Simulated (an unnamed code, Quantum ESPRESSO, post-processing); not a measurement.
# Gate doping of 1T-PbF2, 1 layer, part 5 of 8

Aim: where the induced charge goes and how the bands change when 1T-PbF2, 1 layer is doped by a gate.

Quantum ESPRESSO 7.5; plane-wave DFT, LDA, GBRV ultrasoft pseudopotentials; geometry by the unnamed code with PAW datasets.

So far. Step 7 (Ground state: charge -0.0262 e against a gate): The run needed 14 iterations to bring the estimated error under 1e-07 Ry. Step 8 (Valence density): The density integrates to 28.026 electrons, as the 28.03 of the input ask.

## Step 11: Self-consistent run: charge 0.0262 e against a gate

g2.in

```
&control
  prefix = 'g2'
  outdir = './out'
  pseudo_dir = './pseudo'
  calculation = 'scf'
  tprnfor = .true.
  tefield = .true.
  dipfield = .true.
  gate = .true.
/
&system
  ibrav = 0
  nat = 3
  ntyp = 2
  ecutwfc = 40
  ecutrho = 200
  occupations = 'smearing'
  smearing = 'fd'
  degauss = 0.004
  edir = 3
  emaxpos = 0.226121
  eopreg = 0.01
  eamp = 0.0
  zgate = 0.238121
  block = .true.
  block_1 = 0.15601
  block_2 = 0.320232
  block_height = 2.0
  tot_charge = 0.0262
  nbnd = 20
/
&electrons
  conv_thr = 1e-07
  mixing_beta = 0.4
  electron_maxstep = 120
  mixing_mode = 'local-TF'
  startingpot = 'file'
/
ATOMIC_SPECIES
  F   18.9984  f_lda_v1.4.uspp.F.UPF
  Pb  207.2000  pb_lda_v1.uspp.F.UPF
CELL_PARAMETERS angstrom
  3.98472797016254 -0.00000000000000 -0.00000000000000
  -1.99236398508127 3.45087564933116 -0.00000000000000
  -0.00000000000000 -0.00000000000000 24.35734462590000
ATOMIC_POSITIONS crystal
  F   0.666666666667 0.333333333333 0.459105251965
  Pb  0.000000000000 0.000000000000 0.500000074773
  F   0.333333333333 0.666666666667 0.540894673262
K_POINTS automatic
  12 12 1 0 0 0
```

Launch:

```console
$ cp -r out/g1.save out/g2.save
$ OMP_NUM_THREADS=1 mpirun -n 4 pw.x -nk 4 -in g2.in > g2.out
```

The program printed:

```text
[banner, memory and clock lines left out]
Program PWSCF v.7.5 starts
[...]
Message from routine setup:
[...]
number of electrons       =        27.97
     number of Kohn-Sham states=           20
     kinetic-energy cutoff     =      40.0000  Ry
     charge density cutoff     =     200.0000  Ry
[...]
number of k points=    19  Fermi-Dirac smearing, width (Ry)=  0.0040
[...]
Dense  grid:   107727 G-vectors     FFT dimensions: (  36,  36, 216)
[...]
The initial density is read from file :
[...]
negative rho (up, down):  1.823E-02 0.000E+00
[...]
Starting wfcs are   17 randomized atomic wfcs +    3 random wfcs
[...]
negative rho (up, down):  1.784E-02 0.000E+00
[...]
estimated scf accuracy    <       0.01080643 Ry
[...]
negative rho (up, down):  1.756E-02 0.000E+00
[...]
estimated scf accuracy    <       0.00544713 Ry
[...]
negative rho (up, down):  1.767E-02 0.000E+00
[...]
estimated scf accuracy    <       0.00117466 Ry
[...]
negative rho (up, down):  1.759E-02 0.000E+00
[...]
estimated scf accuracy    <       0.00027876 Ry
[...]
negative rho (up, down):  1.745E-02 0.000E+00
[...]
estimated scf accuracy    <       0.00008770 Ry
[...]
negative rho (up, down):  1.741E-02 0.000E+00
[...]
estimated scf accuracy    <       0.00004884 Ry
[...]
negative rho (up, down):  1.747E-02 0.000E+00
[...]
estimated scf accuracy    <       0.00003482 Ry
[...]
negative rho (up, down):  1.772E-02 0.000E+00
[...]
estimated scf accuracy    <       0.00002587 Ry
[...]
negative rho (up, down):  1.791E-02 0.000E+00
[...]
estimated scf accuracy    <       0.00001155 Ry
[...]
negative rho (up, down):  1.800E-02 0.000E+00
[...]
estimated scf accuracy    <       0.00000403 Ry
[...]
negative rho (up, down):  1.825E-02 0.000E+00
[...]
estimated scf accuracy    <       0.00000301 Ry
[...]
negative rho (up, down):  1.822E-02 0.000E+00
[...]
estimated scf accuracy    <       0.00000102 Ry
[...]
negative rho (up, down):  1.827E-02 0.000E+00
[...]
estimated scf accuracy    <       0.00000040 Ry
[...]
negative rho (up, down):  1.832E-02 0.000E+00
[...]
Total length         45.5684 bohr
[...]
estimated scf accuracy    <       0.00000018 Ry
[...]
negative rho (up, down):  1.837E-02 0.000E+00
[...]
Computed dipole along edir(3) :
[...]
Dipole                0.2539 Ry au,          0.6453 Debye
        Dipole field          0.0014 Ry au,
        Potential amp.       -0.1286 Ry
        Total length         45.5684 bohr
[...]
the Fermi energy is    -5.5659 ev
!    total energy              =    -259.82644896 Ry
     estimated scf accuracy    <       0.00000008 Ry
     smearing contrib. (-TS)   =      -0.00040992 Ry
     internal energy E=F+TS    =    -259.82603904 Ry
[...]
one-electron contribution =   -1276.32836010 Ry
     hartree contribution      =     646.16846747 Ry
     xc contribution           =     -81.27495906 Ry
     ewald contribution        =     449.94400905 Ry
     electric field correction =       0.00035838 Ry
     gate field correction     =       1.66444522 Ry
     convergence has been achieved in  15 iterations
     negative rho (up, down):  1.837E-02 0.000E+00
[...]
Total force =     0.027108     Total SCF correction =     0.000948
[...]
```

This step gave:

| Quantity | Value |
| --- | --- |
| Fermi energy | -5.566 eV |

## Step 12: Density by pp.x

g2.rho.in

```
&inputpp
  prefix = 'g2'
  outdir = './out'
  filplot = 'g2.rho.dat'
  plot_num = 0
/
```

Launch:

```console
$ OMP_NUM_THREADS=1 mpirun -n 4 pp.x -in g2.rho.in > g2.rho.out
```

Read from the output:

| Item | Value |
| --- | --- |
| electrons by integration | 27.97 e |

## Step 13: Potential by pp.x

The vacuum level is read from the electrostatic potential (plot_num = 11), averaged over planes.

g2.pot.in

```
&inputpp
  prefix = 'g2'
  outdir = './out'
  filplot = 'g2.pot.dat'
  plot_num = 11
/
```

Launch:

```console
$ OMP_NUM_THREADS=1 mpirun -n 4 pp.x -in g2.pot.in > g2.pot.out
```

## Step 14: Band structure: charge 0.0262 e against a gate

g2.bands.in

```
&control
  prefix = 'g2.bands'
  outdir = './out'
  pseudo_dir = './pseudo'
  calculation = 'bands'
  tefield = .true.
  dipfield = .true.
  gate = .true.
/
&system
  ibrav = 0
  nat = 3
  ntyp = 2
  ecutwfc = 40
  ecutrho = 200
  occupations = 'smearing'
  smearing = 'fd'
  degauss = 0.004
  edir = 3
  emaxpos = 0.226121
  eopreg = 0.01
  eamp = 0.0
  zgate = 0.238121
  block = .true.
  block_1 = 0.15601
  block_2 = 0.320232
  block_height = 2.0
  tot_charge = 0.0262
  nbnd = 20
/
&electrons
  conv_thr = 1e-07
  mixing_beta = 0.4
  electron_maxstep = 120
  mixing_mode = 'local-TF'
/
ATOMIC_SPECIES
  F   18.9984  f_lda_v1.4.uspp.F.UPF
  Pb  207.2000  pb_lda_v1.uspp.F.UPF
CELL_PARAMETERS angstrom
  3.98472797016254 -0.00000000000000 -0.00000000000000
  -1.99236398508127 3.45087564933116 -0.00000000000000
  -0.00000000000000 -0.00000000000000 24.35734462590000
ATOMIC_POSITIONS crystal
  F   0.666666666667 0.333333333333 0.459105251965
  Pb  0.000000000000 0.000000000000 0.500000074773
  F   0.333333333333 0.666666666667 0.540894673262
K_POINTS crystal_b
4
  0.0000000000 0.0000000000 0.0000000000 14
  0.5000000000 0.0000000000 0.0000000000 14
  0.3333333333 0.3333333333 0.0000000000 14
  0.0000000000 0.0000000000 0.0000000000 1
```

Launch:

```console
$ cp -r out/g2.save out/g2.bands.save
$ cp out/g2.xml out/g2.bands.xml
$ OMP_NUM_THREADS=1 mpirun -n 4 pw.x -nk 4 -in g2.bands.in > g2.bands.out
```

The program printed:

```text
[banner, memory and clock lines left out]
Program PWSCF v.7.5 starts
[citation notice left out]

[...]
Message from routine setup:
[...]
bravais-lattice index     =            0
     lattice parameter (alat)  =       7.5300  a.u.
     unit-cell volume          =    2260.2399 (a.u.)^3
     number of atoms/cell      =            3
     number of atomic types    =            2
     number of electrons       =        27.97
     number of Kohn-Sham states=           20
     kinetic-energy cutoff     =      40.0000  Ry
     charge density cutoff     =     200.0000  Ry
     Exchange-correlation= SLA  PZ   NOGX NOGC
                           (   1   1   0   0   0   0   0)

[...]
PseudoPot. # 1 for F  read from file:
     ./pseudo/f_lda_v1.4.uspp.F.UPF
     Pseudo is Ultrasoft, Zval =  7.0
     Generated by new atomic code, or converted to UPF format
     Using radial grid of  799 points,  4 beta functions with:
                l(1) =   0
                l(2) =   0
                l(3) =   1
                l(4) =   1
     Q(r) pseudized with  8 coefficients,  rinner =    0.950   0.950   0.950

     PseudoPot. # 2 for Pb read from file:
     ./pseudo/pb_lda_v1.uspp.F.UPF
     Pseudo is Ultrasoft + core correction, Zval = 14.0
     Generated by new atomic code, or converted to UPF format
     Using radial grid of  899 points,  6 beta functions with:
                l(1) =   0
                l(2) =   0
                l(3) =   1
                l(4) =   1
                l(5) =   2
                l(6) =   2
     Q(r) pseudized with  6 coefficients,  rinner =    1.000   1.000   1.000
                                                       1.000   1.000

     atomic species   valence    mass     pseudopotential
     F                 7.00    18.99840     F ( 1.00)
     Pb               14.00   207.20000     Pb( 1.00)

      6 Sym. Ops. (no inversion) found

                                    s                        frac. trans.

      isym =  1     identity

 cryst.   s( 1) = (     1          0          0      )
                  (     0          1          0      )
                  (     0          0          1      )

 cart.    s( 1) = (  1.0000000  0.0000000  0.0000000 )
                  (  0.0000000  1.0000000  0.0000000 )
                  (  0.0000000  0.0000000  1.0000000 )

      isym =  2     120 deg rotation - cryst. axis [0,0,1]

 cryst.   s( 2) = (     0          1          0      )
                  (    -1         -1          0      )
                  (     0          0          1      )

 cart.    s( 2) = ( -0.5000000 -0.8660254  0.0000000 )
                  (  0.8660254 -0.5000000  0.0000000 )
                  (  0.0000000  0.0000000  1.0000000 )

      isym =  3     120 deg rotation - cryst. axis [0,0,-1]

 cryst.   s( 3) = (    -1         -1          0      )
                  (     1          0          0      )
                  (     0          0          1      )

 cart.    s( 3) = ( -0.5000000  0.8660254  0.0000000 )
                  ( -0.8660254 -0.5000000  0.0000000 )
                  (  0.0000000  0.0000000  1.0000000 )

      isym =  4     inv. 180 deg rotation - cart. axis [1,0,0]

 cryst.   s( 4) = (    -1          0          0      )
                  (     1          1          0      )
                  (     0          0          1      )

 cart.    s( 4) = ( -1.0000000  0.0000000  0.0000000 )
                  (  0.0000000  1.0000000  0.0000000 )
                  (  0.0000000  0.0000000  1.0000000 )

      isym =  5     inv. 180 deg rotation - cryst. axis [0,1,0]

 cryst.   s( 5) = (     1          1          0      )
                  (     0         -1          0      )
                  (     0          0          1      )

 cart.    s( 5) = (  0.5000000  0.8660254  0.0000000 )
                  (  0.8660254 -0.5000000  0.0000000 )
                  (  0.0000000  0.0000000  1.0000000 )

      isym =  6     inv. 180 deg rotation - cryst. axis [1,1,0]

 cryst.   s( 6) = (     0         -1          0      )
                  (    -1          0          0      )
                  (     0          0          1      )

 cart.    s( 6) = (  0.5000000 -0.8660254  0.0000000 )
                  ( -0.8660254 -0.5000000  0.0000000 )
                  (  0.0000000  0.0000000  1.0000000 )

[...]
number of k points=    43  Fermi-Dirac smearing, width (Ry)=  0.0040
[...]
Dense  grid:   107727 G-vectors     FFT dimensions: (  36,  36, 216)

     Smooth grid:    77213 G-vectors     FFT dimensions: (  32,  32, 192)

     Adding charged plate to compensate the charge of the system - add_gatefield
     see PRB 89, 245406 (2014), works only for 2D systems perpendicular to z
                                i.e. 3rd lattice vector is (0,0,c)

        prefactor of the potential in [Ha a.u.]:     0.003352
               position of the gate within cell:     0.23812
         ion-gate + gate-gate contribution to the total energy:     1.664445
                         gate-gate contribution:     0.000674

        Adding potential to prevent charge spilling into region of the gate
        Potential is linearly increased and decreased within the first/last eopreg of block_size
        block_size =  0.16422 in units of unit cell length
        block_height =  2.00000 in Ry

     Check: negative core charge=   -0.000004

     The potential is recalculated from file :
     ./out/g2.bands.save/charge-density

     negative rho (up, down):  1.837E-02 0.000E+00

     Adding external electric field

     Computed dipole along edir(3) :
        Elec. dipole         -1.6542 Ry au,         -4.2045 Debye
        Ion. dipole          -1.6528 Ry au,         -4.2009 Debye
        Dipole                0.2539 Ry au,          0.6453 Debye
        Dipole field          0.0014 Ry au,

        Potential amp.       -0.1286 Ry
        Total length         45.5684 bohr

     Starting wfcs are   17 randomized atomic wfcs +    3 random wfcs

     Band Structure Calculation
     Davidson diagonalization with overlap

     Computing kpt #:     1  of    11 on this pool
     c_bands:  1 eigenvalues not converged

     Computing kpt #:     2  of    11 on this pool

     Computing kpt #:     3  of    11 on this pool

     Computing kpt #:     4  of    11 on this pool
     c_bands:  3 eigenvalues not converged

     Computing kpt #:     5  of    11 on this pool
     c_bands:  1 eigenvalues not converged

     Computing kpt #:     6  of    11 on this pool

     Computing kpt #:     7  of    11 on this pool
     c_bands:  3 eigenvalues not converged

     Computing kpt #:     8  of    11 on this pool
     c_bands:  3 eigenvalues not converged

     Computing kpt #:     9  of    11 on this pool
     c_bands:  3 eigenvalues not converged

     Computing kpt #:    10  of    11 on this pool
     c_bands:  3 eigenvalues not converged

     Computing kpt #:    11  of    11 on this pool
     c_bands:  3 eigenvalues not converged

     ethr =  3.57E-10,  avg # of iterations =113.8

     End of band structure calculation

          k = 0.0000 0.0000 0.0000 (  9699 PWs)   bands (ev):

   -26.1060 -25.7325 -20.3495 -20.3181 -20.3181 -20.2722 -20.2722 -11.3532
    -7.9710  -7.9710  -7.7802  -7.7802  -7.4280  -6.9821  -2.2089   1.3358
     1.7056   1.7115   1.7115   2.3638

          k = 0.0357 0.0206 0.0000 (  9673 PWs)   bands (ev):

   -26.1040 -25.7340 -20.3493 -20.3178 -20.3154 -20.2720 -20.2714 -11.3645
    -7.9936  -7.9905  -7.7754  -7.7637  -7.4206  -6.9671  -2.1900   1.3304
     1.6072   1.7183   1.7727   2.3945

[...]
```

Read from the output:

```
valence top, on the run's zero       : -5.653 eV
conduction bottom, on the run's zero : -2.209 eV
gap by band count                    : 3.444 eV
```

Band numbers count within the set of bands kept for display. The electronic bands at the labelled points (eV, zero at the Fermi level; v1 is the highest filled band, c1 the lowest empty one):

```csv
point,v4,v3,v2,v1,c1,c2,c3
Γ,-2.21,-2.21,-1.86,-1.42,3.36,6.90,7.27
halfway,-2.11,-2.00,-1.75,-0.82,4.08,5.62,7.53
M,-2.03,-1.92,-1.77,-0.25,4.32,5.53,7.75
halfway,-2.33,-1.80,-1.72,-0.17,4.76,5.55,7.02
K,-2.57,-1.75,-1.70,-0.09,5.34,5.93,5.93
halfway,-2.23,-1.93,-1.74,-0.67,4.32,5.47,7.37
Γ,-2.21,-2.21,-1.86,-1.42,3.36,6.90,7.27
```

The electronic bands as a text plot (rows in eV, shown from -6.6 to 5.9 only):

```
    5.7 |        ++++     ++++++++++++++++++++      +++++
    5.1 |            +++++           +++++++++++++++
    4.6 |                       +++++            +++
    4.1 |        +++++++++++++++                    +++++
    3.6 |++++++++                                        ++++++++
    3.1 |
    2.5 |
    2.0 |
    1.5 |
    1.0 |
    0.5 |
   -0.1 |                 ***********************
   -0.6 |          *******                       *******
   -1.1 |  ********                                     ******
   -1.6 |********************************************************
   -2.2 |****************************          ******************
   -2.7 | ***********                **********    *************
   -3.2 |          *************************************
   -3.7 |
   -4.2 |
   -4.8 |
   -5.3 |
   -5.8 |********                                        ********
   -6.3 |        ****************************************
         Γ                   M           K                      Γ
```

Along this path the valence top lies at K and the conduction bottom at Γ.

## Step 15: Induced charge

Planar mean against z:

```csv
z (Å),planar mean (e/Å³)
6.5,-1.0e-7
7.0,-4.8e-7
7.5,-2.1e-6
8.0,-5.2e-6
8.5,-1.5e-5
9.0,-5.1e-5
9.5,-1.7e-4
10.0,-4.7e-4
10.5,-9.3e-4
11.0,-9.3e-4
11.5,-6.5e-4
12.0,-1.5e-4
12.5,-7.4e-5
13.0,-5.3e-5
13.5,-4.7e-5
14.0,-2.0e-5
14.5,-7.2e-6
15.0,-2.0e-6
15.5,-5.1e-7
16.0,-1.2e-7
```

The running integral, electrons below z by z:

z (Å), running integral, electrons below z (e/Å²) and a bar from the least value:
```
      7.0    0.00000 ##############################
      7.5    0.00000 ##############################
      8.0    0.00000 ##############################
      8.5   -0.00001 ##############################
      9.0   -0.00002 ##############################
      9.5   -0.00008 #############################
     10.0   -0.00025 ##########################
     10.5   -0.00063 ####################
     11.0   -0.00107 #############
     11.5   -0.00164 ####
     12.0   -0.00175 ##
     12.5   -0.00180 ##
     13.0   -0.00180 ##
     13.5   -0.00188 
     14.0   -0.00190 
     14.5   -0.00190 
     15.0   -0.00190 
     15.5   -0.00191 
     16.0   -0.00191 
     16.5   -0.00191 
     17.0   -0.00191 
     17.5   -0.00191 
     18.0   -0.00191 
     18.5   -0.00191 
     19.0   -0.00191 
     19.5   -0.00191 
     20.0   -0.00191 
     20.5   -0.00191 
     21.0   -0.00191 
     21.5   -0.00191 
     22.0   -0.00191 
     22.5   -0.00191 
     23.0   -0.00191 
     23.5   -0.00191 
     24.0   -0.00191
```

(Part 5 of 8 ends here.)

[Logs are printed without paths, hosts, clocks, repeated set-up lines and the standing remarks that a program may print on its own settings, such as how far it seeks lower states.]

[Hosts, paths, dates, database ids (printed as entryN), source tags and the programs' standing remarks are cut or masked in the printed files.]

[Maps of the electrostatic potential energy from the unnamed code leave out the sawtooth potential of an applied field or a dipole correction, so their vacuum need not be flat; planar profiles and work functions include it.]
